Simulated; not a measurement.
# Simulated STM of Cr monolayer on Mg(0001), started antiferromagnetic

Aim: Tersoff-Hamann images and vacuum spectra of Cr monolayer on Mg(0001), started antiferromagnetic.

Main program and level: unnamed code; plane-wave DFT, PBE, built-in PAW, in the first sound run; inputs show where later runs differ.

## (1) Set-up

The cell holds 10 atoms: 8 Mg and 2 Cr. Cell: a = 6.420 Å, b = 3.210 Å, c = 27.404 Å, α = 90.0°, β = 90.0°, γ = 60.0°. Vacuum lies along c.

## (2) Relaxing the slab

The structure is relaxed first, because levels and dipoles at a surface follow the positions of the outer atoms.

input.yaml

```yaml
crystal:
  lattice:
    - [6.42, 0.0, 0.0]
    - [1.605, 2.7799415461, 0.0]
    - [0.0, 0.0, 27.4038968511]
  atoms:
    - { symbol: Mg, position: [0.0, 0.0, 0.3101748648] }
    - { symbol: Mg, position: [0.5, 0.0, 0.3101748648] }
    - { symbol: Mg, position: [0.33333333, 0.66666667, 0.4052898046] }
    - { symbol: Mg, position: [0.83333333, 0.66666667, 0.4052898046] }
    - { symbol: Mg, position: [0.0, 0.0, 0.5004047444] }
    - { symbol: Mg, position: [0.5, 0.0, 0.5004047444] }
    - { symbol: Mg, position: [0.33333333, 0.66666667, 0.5955196843] }
    - { symbol: Mg, position: [0.83333333, 0.66666667, 0.5955196843] }
    - { symbol: Cr, position: [0.0, 0.0, 0.6898251352], spin: 3.0 }
    - { symbol: Cr, position: [0.5, 0.0, 0.6898251352], spin: -3.0 }
magnetization:
  spin_polarized: true
kpoints:
  mp_grid: { grid: [5, 10, 1] }
hamiltonian:
  xc: pbe
scf:
  occupations: { method: fermi_dirac, width: 0.1 }
  convergence: { dr2_threshold: 1.0e-08 }
efield:
  axis: 3
  dipole_correction: true
  ramp_position: 0.97
  ramp_width: 0.06
relax:
  f_tol: 0.015
  max_steps: 90
  constraints: [{ sites: [0, 1, 2, 3] }]
output:
  write_potential: true
  write_density: true
  volumetric_format: npy
```

On the command line:

```
$ dft run input.yaml --threads 4 --pin off --max-ram 6144MiB --backend cpu --events-out ev --progress --plain --runs-dir out
```

Numbers of over 12 decimals in the logs are rounded to 6 here.

Output:

```text
Engine: dft, x86_64-unknown-linux-gnu
Pseudopotentials: kind: paw
Pseudopotential: Mg, paw, valence charge 10, recommended cutoff 420 eV (normal), Mg.paw
Pseudopotential: Cr, paw, valence charge 14, recommended cutoff 420 eV (normal), Cr.paw
Functional definition: PBE
  parameter kappa = 0.804
  parameter beta = 0.066725
  exchange = pbe_x(kappa = kappa, mu = beta*pi^2/3)
  correlation = pbe_c(beta = beta)
Crystal: 10 atoms, lattice volume = 489.084 Å³
Basis set: ecut = 420 eV, 9587 PW (Γ), exchange–correlation on 90×48×384 points (8 copies of the dense FFT grid, shifted against one another)
Bands: 69, of which v1, the nominal top of the filled ones, is band 54 counted from 1 (53 counted from 0)
Symmetry: 2 space group operations
k-points: 18 of 50 (time reversal used)
Non-local potential: Mg, projectors of the file, l = 0: 3, l = 1: 2, l = 2: 1
Non-local potential: Cr, projectors of the file, l = 0: 3, l = 1: 2, l = 2: 3, l = 3: 1
PAW form: soft (Blöchl's): semilocal exchange-correlation on the pseudo side does not see the compensation charge
PAW one-centre angular grid: Mg, 110 points (default); XC on 64 Gauss nodes
PAW one-centre angular grid: Cr, 590 points (default); XC on 64 Gauss nodes
Initial density: superposition of atomic densities (neutral atoms: chi_scale 0, normalization atom)
Starting moments: Σ|m| = 6 μB on 2 of 10 sites
Initial wavefunctions: pseudopotential atomic-orbital guess
Functional: x = pbe(κ = 0.804, μ = 0.219515), c = pbe(β = 0.066725)
SCF iter   1: F=—  HF=-22140.609336 eV  |F-HF|=—  |Δ(HF+E_count)|=         —  Δρ=1.76e-2 (↑1.76e-2 ↓1.76e-2)  dr2=9.93e0  dr2_m=4.10e-1  M=-0.000 μB ∫|m|=7.179 μB  β_m=0.30  ethr=3.10e-3  p=0.000 e·Å  D=1.52e-6 V/Å  ΔV_dip=-0.00 eV  dr2_dipole=2.08e0  V_vac-E_F(+/−)=4.83/4.83 eV  ⟨swp⟩=14.0  Hψ=13662  notcnv=0
Mixer restart at iter 1: flushing history
efield: sawtooth ramp at fractional position 0.9700 (set: `efield.ramp_position`, or a place that a band, a saddle search or an elastic batch's reference lends), width 0.0600; the density the first Hamiltonian is built on has a dipole p = 0.000 e·Å; the dipole correction subtracts the counter field D = 1.52e-6 V/Å, which shifts the + side's vacuum level by -0.00 eV against the − side's; the planar-averaged density in the ramp window peaks in size at 4.4e-6 e/Å³
preconditioner: auto → LDOS  [metal: Δε(μ)=0.025 eV  Ē_g=3.948 eV  σ=0.100 eV  W_gap=0.06  n_scr=62 (ndim 8)  ℏωp=8.9 eV  f_vac=0.472  D(μ)=8.08/eV (n_scr^D=36)]
spin=Collinear: LDOS preconditioning applied to the charge; magnetization (m = ρ↑ − ρ↓) channel mixes plain (no charge-response kernel on spin).
SCF iter   2: F=—  HF=-22140.321191 eV  |F-HF|=—  |Δ(HF+E_count)|=   2.88e-1  Δρ=1.43e-2 (↑1.43e-2 ↓1.43e-2)  dr2=3.13e0  dr2_m=7.20e-1  M=0.000 μB ∫|m|=7.649 μB  β_m=0.54  ethr=3.10e-3  p=-0.026 e·Å  D=-9.64e-3 V/Å  ΔV_dip=0.26 eV  dr2_dipole=6.41e-1  V_vac-E_F(+/−)=4.74/4.48 eV  ⟨swp⟩=2.1  Hψ=3688  notcnv=0  defer=6
density mixer auto → msr1: a metal under ldos (density of states about μ 1.64 of a free-electron gas's, 62 screened modes)
SCF iter   3: F=—  HF=-22141.055106 eV  |F-HF|=—  |Δ(HF+E_count)|=   7.34e-1  Δρ=9.34e-3 (↑9.34e-3 ↓9.34e-3)  dr2=1.20e-1  dr2_m=3.81e-1  M=0.000 μB ∫|m|=8.546 μB  β_m=0.75  ethr=2.89e-3  p=-0.052 e·Å  D=-1.92e-2 V/Å  ΔV_dip=0.53 eV  dr2_dipole=4.38e-2  V_vac-E_F(+/−)=4.40/3.87 eV  ⟨swp⟩=2.1  Hψ=3334  notcnv=0  defer=8
SCF iter   4: F=—  HF=-22141.527766 eV  |F-HF|=—  |Δ(HF+E_count)|=         —  Δρ=4.57e-3 (↑4.57e-3 ↓4.52e-3)  dr2=2.99e-1  dr2_m=3.49e-2  M=0.001 μB ∫|m|=9.263 μB  β_m=0.75  ethr=1.11e-4  p=-0.059 e·Å  D=-2.20e-2 V/Å  ΔV_dip=0.60 eV  dr2_dipole=3.47e-3  V_vac-E_F(+/−)=4.26/3.66 eV  ⟨swp⟩=2.4  Hψ=5058  notcnv=0  defer=8
SCF iter   5: F=—  HF=-22141.525774 eV  |F-HF|=—  |Δ(HF+E_count)|=   1.99e-3  Δρ=1.58e-3 (↑1.58e-3 ↓1.55e-3)  dr2=4.07e-3  dr2_m=9.92e-3  M=-0.000 μB ∫|m|=9.162 μB  β_m=0.71  ethr=1.11e-4  p=-0.047 e·Å  D=-1.75e-2 V/Å  ΔV_dip=0.48 eV  dr2_dipole=6.59e-5  V_vac-E_F(+/−)=4.18/3.70 eV  ⟨swp⟩=2.4  Hψ=4689  notcnv=0  defer=8
SCF iter   6: F=—  HF=-22141.525734 eV  |F-HF|=—  |Δ(HF+E_count)|=   4.08e-5  Δρ=3.77e-4 (↑3.77e-4 ↓3.77e-4)  dr2=4.58e-4  dr2_m=5.01e-4  M=0.000 μB ∫|m|=9.171 μB  β_m=0.64  ethr=3.77e-6  p=-0.046 e·Å  D=-1.70e-2 V/Å  ΔV_dip=0.47 eV  dr2_dipole=6.09e-6  V_vac-E_F(+/−)=4.19/3.72 eV  ⟨swp⟩=2.2  Hψ=4601  notcnv=0  defer=16
SCF iter   7: F=—  HF=-22141.525898 eV  |F-HF|=—  |Δ(HF+E_count)|=   1.64e-4  Δρ=2.24e-4 (↑2.24e-4 ↓2.23e-4)  dr2=2.92e-4  dr2_m=2.06e-4  M=-0.000 μB ∫|m|=9.187 μB  β_m=0.82  ethr=4.24e-7  p=-0.046 e·Å  D=-1.70e-2 V/Å  ΔV_dip=0.47 eV  dr2_dipole=1.27e-4  V_vac-E_F(+/−)=4.18/3.71 eV  ⟨swp⟩=2.2  Hψ=4212  notcnv=0  defer=17
SCF iter   8: F=—  HF=-22141.526191 eV  |F-HF|=—  |Δ(HF+E_count)|=   2.94e-4  Δρ=6.10e-5 (↑5.78e-5 ↓6.10e-5)  dr2=9.10e-5  dr2_m=1.40e-5  M=0.000 μB ∫|m|=9.198 μB  β_m=0.81  ethr=2.70e-7  p=-0.044 e·Å  D=-1.64e-2 V/Å  ΔV_dip=0.45 eV  dr2_dipole=4.37e-5  V_vac-E_F(+/−)=4.16/3.71 eV  ⟨swp⟩=2.0  Hψ=3055  notcnv=0  defer=18
SCF iter   9: F=—  HF=-22141.526220 eV  |F-HF|=—  |Δ(HF+E_count)|=   2.85e-5  Δρ=3.12e-5 (↑3.12e-5 ↓2.36e-5)  dr2=6.48e-6  dr2_m=3.14e-6  M=-0.000 μB ∫|m|=9.202 μB  β_m=0.85  ethr=8.43e-8  p=-0.044 e·Å  D=-1.63e-2 V/Å  ΔV_dip=0.45 eV  dr2_dipole=2.13e-6  V_vac-E_F(+/−)=4.16/3.71 eV  ⟨swp⟩=2.0  Hψ=2980  notcnv=0  defer=19
SCF iter  10: F=—  HF=-22141.526220 eV  |F-HF|=—  |Δ(HF+E_count)|=   4.44e-7  Δρ=7.28e-6 (↑4.22e-6 ↓7.28e-6)  dr2=2.86e-7  dr2_m=1.11e-7  M=0.000 μB ∫|m|=9.203 μB  β_m=0.81  ethr=6.00e-9  p=-0.044 e·Å  D=-1.62e-2 V/Å  ΔV_dip=0.45 eV  dr2_dipole=7.70e-8  V_vac-E_F(+/−)=4.16/3.71 eV  ⟨swp⟩=2.0  Hψ=2986  notcnv=0  defer=19
SCF iter  11: F=—  HF=-22141.526220 eV  |F-HF|=—  |Δ(HF+E_count)|=   7.27e-8  Δρ=2.41e-6 (↑2.41e-6 ↓1.76e-6)  dr2=1.13e-7  dr2_m=1.29e-8  M=-0.000 μB ∫|m|=9.203 μB  β_m=0.75  ethr=2.65e-10  p=-0.044 e·Å  D=-1.63e-2 V/Å  ΔV_dip=0.45 eV  dr2_dipole=7.08e-8  V_vac-E_F(+/−)=4.16/3.71 eV  ⟨swp⟩=2.0  Hψ=4185  notcnv=0  defer=19
SCF iter  12: F=—  HF=-22141.526220 eV  |F-HF|=—  |Δ(HF+E_count)|=   5.15e-9  Δρ=1.02e-6 (↑6.71e-7 ↓1.02e-6)  dr2=9.66e-9  dr2_m=1.89e-9  M=0.000 μB ∫|m|=9.203 μB  β_m=0.77  ethr=1.05e-10  p=-0.044 e·Å  D=-1.63e-2 V/Å  ΔV_dip=0.45 eV  dr2_dipole=3.51e-10  V_vac-E_F(+/−)=4.16/3.71 eV  ⟨swp⟩=2.0  Hψ=2985  notcnv=0  defer=19
[...]
spin=Collinear: LDOS preconditioning applied to the charge; magnetization (m = ρ↑ − ρ↓) channel mixes plain (no charge-response kernel on spin).
SCF iter   2: F=—  HF=-22141.667609 eV  |F-HF|=—  |Δ(HF+E_count)|=   2.03e-4  Δρ=2.62e-4 (↑2.62e-4 ↓2.62e-4)  dr2=7.36e-4  dr2_m=2.65e-4  M=-0.000 μB ∫|m|=9.096 μB  β_m=0.57  ethr=1.96e-6  p=-0.037 e·Å  D=-1.37e-2 V/Å  ΔV_dip=0.37 eV  dr2_dipole=3.14e-5  V_vac-E_F(+/−)=4.09/3.71 eV  ⟨swp⟩=1.1  Hψ=2882  notcnv=0  defer=32
density mixer auto → msr1: a metal under ldos (density of states about μ 1.14 of a free-electron gas's, 62 screened modes)
SCF iter   3: F=—  HF=-22141.667834 eV  |F-HF|=—  |Δ(HF+E_count)|=   2.25e-4  Δρ=6.03e-5 (↑6.03e-5 ↓6.03e-5)  dr2=9.29e-5  dr2_m=1.24e-5  M=0.000 μB ∫|m|=9.092 μB  β_m=0.68  ethr=6.82e-7  p=-0.037 e·Å  D=-1.38e-2 V/Å  ΔV_dip=0.38 eV  dr2_dipole=4.93e-6  V_vac-E_F(+/−)=4.09/3.71 eV  ⟨swp⟩=2.0  Hψ=3060  notcnv=0  defer=32
SCF iter   4: F=—  HF=-22141.667860 eV  |F-HF|=—  |Δ(HF+E_count)|=   2.61e-5  Δρ=2.30e-5 (↑2.30e-5 ↓2.30e-5)  dr2=3.63e-6  dr2_m=1.83e-6  M=-0.000 μB ∫|m|=9.090 μB  β_m=0.75  ethr=8.61e-8  p=-0.037 e·Å  D=-1.39e-2 V/Å  ΔV_dip=0.38 eV  dr2_dipole=1.20e-7  V_vac-E_F(+/−)=4.09/3.71 eV  ⟨swp⟩=2.0  Hψ=3110  notcnv=0  defer=32
SCF iter   5: F=—  HF=-22141.667861 eV  |F-HF|=—  |Δ(HF+E_count)|=   1.30e-6  Δρ=8.44e-6 (↑8.44e-6 ↓8.41e-6)  dr2=1.20e-6  dr2_m=9.53e-8  M=0.000 μB ∫|m|=9.090 μB  β_m=0.69  ethr=3.36e-9  p=-0.037 e·Å  D=-1.39e-2 V/Å  ΔV_dip=0.38 eV  dr2_dipole=1.34e-7  V_vac-E_F(+/−)=4.09/3.71 eV  ⟨swp⟩=2.4  Hψ=4256  notcnv=0  defer=32
SCF iter   6: F=—  HF=-22141.667861 eV  |F-HF|=—  |Δ(HF+E_count)|=   2.65e-7  Δρ=2.05e-6 (↑2.04e-6 ↓2.05e-6)  dr2=3.85e-8  dr2_m=1.19e-8  M=0.000 μB ∫|m|=9.090 μB  β_m=0.75  ethr=1.11e-9  p=-0.037 e·Å  D=-1.39e-2 V/Å  ΔV_dip=0.38 eV  dr2_dipole=9.54e-12  V_vac-E_F(+/−)=4.09/3.71 eV  ⟨swp⟩=2.0  Hψ=4210  notcnv=0  defer=32
SCF iter   7: F=—  HF=-22141.667862 eV  |F-HF|=—  |Δ(HF+E_count)|=   9.57e-8  Δρ=1.48e-6 (↑1.34e-6 ↓1.48e-6)  dr2=5.18e-8  dr2_m=5.16e-9  M=-0.000 μB ∫|m|=9.090 μB  β_m=0.82  ethr=3.57e-11  p=-0.037 e·Å  D=-1.39e-2 V/Å  ΔV_dip=0.38 eV  dr2_dipole=2.10e-8  V_vac-E_F(+/−)=4.09/3.71 eV  ⟨swp⟩=2.9  Hψ=4343  notcnv=0  defer=32
SCF iter   8: F=—  HF=-22141.667862 eV  |F-HF|=—  |Δ(HF+E_count)|=   1.74e-8  Δρ=5.42e-7 (↑5.42e-7 ↓4.98e-7)  dr2=1.32e-8  dr2_m=6.72e-10  M=0.000 μB ∫|m|=9.090 μB  β_m=0.88  ethr=3.57e-11  p=-0.037 e·Å  D=-1.39e-2 V/Å  ΔV_dip=0.38 eV  dr2_dipole=7.55e-9  V_vac-E_F(+/−)=4.09/3.71 eV  ⟨swp⟩=2.0  Hψ=3008  notcnv=0  defer=32
SCF iter   9: F=-22141.667862 eV  HF=-22141.667862 eV  |F-HF|=1.10e-9  |Δ(HF+E_count)|=   3.92e-9  Δρ=9.86e-8 (↑9.86e-8 ↓6.49e-8)  dr2=8.71e-10  dr2_m=1.43e-11  M=-0.000 μB ∫|m|=9.090 μB  ethr=9.26e-12  p=-0.037 e·Å  D=-1.39e-2 V/Å  ΔV_dip=0.38 eV  dr2_dipole=4.31e-10  V_vac-E_F(+/−)=4.09/3.71 eV  ⟨swp⟩=7.8  Hψ=11144  notcnv=0
SCF 4 converged in 9 iterations: F = -22141.667862 eV  dr2 = 8.71e-10
  greatest PAW one-centre occupation: 1.000 electrons in one spin orbital (limit 2), on the Mg atom at site 7 (counted from 0), in its partial waves of l = 0
relax step   4: F+E_penalty+E_count = -22141.66786160 eV  Δ(F+E_penalty+E_count) = -8.850e-4 eV  max|allowed force component| = 7.199e-4 eV/Å  Δτ_max = 0.0135 Å  (9 SCF iters, accepted)
NSCF: frozen V_eff on 18 k-points
the band table was solved once a step of the walk had ended and its energy, with any forces and stress, was formed, with the checks that follow a solve (11234 applications of the Hamiltonian). They found nothing against the state; the energy, forces and stress were not computed again (output.eigenvalues in the input reference)
WARN: The output density's exchange-correlation potential varies sharply where the density is thin. Do not read a vacuum level from v_tot or v_xc, or from such a field of the output density. On a cell that repeats whose density bears no net charge and no dipole along the vacuum's axis use v_es (v_loc + v_h of the components); under efield.dipole_correction with no amplitude use v_es + v_field, which holds any externa [...]
SCF converged after 9 iterations
Magnetization: -0.0000 μB (54.0000 up, 54.0000 down)
Absolute magnetization: 9.0906 μB (∫|ρ↑−ρ↓|, with the PAW one-centre terms)
Spin contamination: 4.4413 ħ² per cell (⟨S²⟩ above its minimum at these occupations)
Per-site moments (μB) at R_I (Å): [(0.0013149, 1.319268), (-0.00131491, 1.319268), (0.00319575, 1.319268), (-0.00319577, 1.319268), (0.00229308, 1.322895), (-0.00229312, 1.322896), (0.00358429, 1.209488), (-0.00358437, 1.209486), (3.953385, 1.209488), (-3.953386, 1.209486)]
Free energy (F): -22141.667862 eV
Harris-Foulkes:  -22141.667862 eV  (|F-HF|=1.10e-9)
Internal energy: -22141.488509 eV  (E = F + TS)
E sigma→0 (E₀):  -22141.578186 eV
Entropy (-TS):   -0.179352 eV (-17.935 meV/atom)
Fermi energy:    0.918689 eV
Dipole field:    D = -0.013890 V/Å  (p = -0.037543 e·Å, saw-weighted, corrected)
Work function:   Φ+ = 4.0939 eV   Φ− = 3.7133 eV
Levels:          The Fermi level and band energies are counted from a zero that moves with the ramp; work functions are not
--- Per-component energies (eV) ---
  E_band       = -4019.467005
  E_kinetic    = 1274.463625
  E_local      = -92411.445103  (includes V_loc(G=0)·N_el)
  E_nonlocal   = 938.439991
  E_hartree    = 43769.240327
  E_xc         = -496.996930
  E_vxc        = -636.326573  (∫ρ·V_xc dr)
  E_paw        = -4742.546483  (= ΣΔE_a)
  E_vpaw       = -723.602969  (= ΣTr[D̂ρ^β])
  E_aug_tail   = 0.000691  (compensation charges beyond the density's cutoff)
  E_efield     = 0.000261  (sawtooth field / dipole correction)
  E_vefield    = 0.525622  (∫n·V_field dr)
  E_ewald      = 29527.355112
  E_smearing   = -0.179352  (= −TS)
  E_closure    = -0.000000  (closes the sum)
  Σ components = -22141.667862   (vs F -22141.667862, Δ=0.00e0)
--- Forces (eV/Å), atoms counted from 1 ---
  atom   1  Mg    -0.00005826     0.00003364    -0.04456200
  atom   2  Mg    -0.00005822     0.00003361    -0.04456202
  atom   3  Mg    -0.00019158     0.00011061     0.04428754
  atom   4  Mg    -0.00019130     0.00011045     0.04428767
  atom   5  Mg     0.00014176    -0.00008184    -0.00060976
  atom   6  Mg     0.00014127    -0.00008156    -0.00060860
  atom   7  Mg     0.00047256    -0.00027283     0.00071994
  atom   8  Mg     0.00046989    -0.00027129     0.00071589
  atom   9  Cr    -0.00036263     0.00020936     0.00015943
  atom  10  Cr    -0.00036318     0.00020968     0.00016480
  max |Σ_I F_I| component: 7.10e-6 eV/Å
--- Band table (eV; the first three rows and the last of 36) ---
  k-point 0 ↑: bands = [... 50 lower, -0.1304, -0.0433, 0.1313, 0.1496, 0.4023, 0.7759, 1.0457, 1.8836, ... 11 higher]
  k-point 1 ↑: bands = [... 50 lower, -0.0320, -0.0026, 0.1449, 0.2379, 0.6242, 0.9200, 1.3877, 1.8182, ... 11 higher]
  k-point 2 ↑: bands = [... 50 lower, -0.2684, -0.1725, 0.2179, 0.8559, 1.1142, 1.5242, 2.1628, 2.2942, ... 11 higher]
  k-point 17 ↓: bands = [... 50 lower, -0.3870, -0.0386, 0.0442, 0.3127, 0.3300, 1.2891, 1.7014, 2.5100, ... 11 higher]
--- Relaxed structure (4 steps of the walk, 4 accepted, 0 SCFs on fresh bases) ---
  F+E_penalty+E_count = -22141.66786160 eV   max|allowed force component| = 7.199e-4 eV/Å
  atoms:
    - { symbol: Mg, position: [0.0, 0.0, 0.3101748648] }
    - { symbol: Mg, position: [0.5, 0.0, 0.3101748648] }
    - { symbol: Mg, position: [0.33333333, 0.666667, 0.4052898046] }
    - { symbol: Mg, position: [0.83333333, 0.666667, 0.4052898046] }
    - { symbol: Mg, position: [-0.00024797, 0.00024797, 0.502005] }
    - { symbol: Mg, position: [0.499752, 0.000247917, 0.502005] }
    - { symbol: Mg, position: [0.332677, 0.667323, 0.597572] }
    - { symbol: Mg, position: [0.832677, 0.667323, 0.597572] }
    - { symbol: Cr, position: [0.00484399, -0.00484399, 0.681381] }
    - { symbol: Cr, position: [0.504844, -0.00484422, 0.681381] }
```

Wall time 89 s (4 threads of Intel Xeon Platinum 8488C (Sapphire Rapids), shared host); peak memory 1.7 GiB.

Step by step:

```tsv
step	energy less that of the first step (eV)	largest force component (eV/Å)
1	0.0000	0.4240
2	-0.1341	0.1198
3	-0.1408	0.0452
4	-0.1416	0.0007
```

Forces are held to the 2 operations that the run works with; a distortion that breaks them can't arise in this run.

The atoms that moved most (Å):

```tsv
atom	dx	dy	dz	length
Cr10	0.023	-0.013	-0.231	0.233
Cr9	0.023	-0.013	-0.231	0.233
Mg8	-0.003	0.002	0.056	0.056
Mg7	-0.003	0.002	0.056	0.056
Mg5	-0.001	0.001	0.044	0.044
Mg6	-0.001	0.001	0.044	0.044
```

Numbers from this step:

| Item | Value |
| --- | --- |
| energy at zero smearing | -22141.5782 eV |
| work function, upper face | 4.094 eV |
| work function, lower face | 3.713 eV |
| dipole along the normal | -0.03754 e·Å |
| step between the vacuum levels | 0.3806 eV |

Site moment by atom:

```tsv
atom	site moment (μB)
Mg1	0.00
Mg2	0.00
Mg3	0.00
Mg4	0.00
Mg5	0.00
Mg6	0.00
Mg7	0.00
Mg8	0.00
Cr9	3.95
Cr10	-3.95
```

The relaxation took 4 steps and lowered the energy by 0.14 eV; the largest force on the free atoms ends at 7.2e-4 eV/Å.

The work function of the upper face is 4.09 eV.

(Continued in part 2 of 3.)

[Logs are printed without paths, hosts, clocks, repeated set-up lines and the standing remarks that a program may print on its own settings, such as how far it seeks lower states.]

[Hosts, paths, dates, database ids (printed as entryN), source tags and the programs' standing remarks are cut or masked in the printed files.]
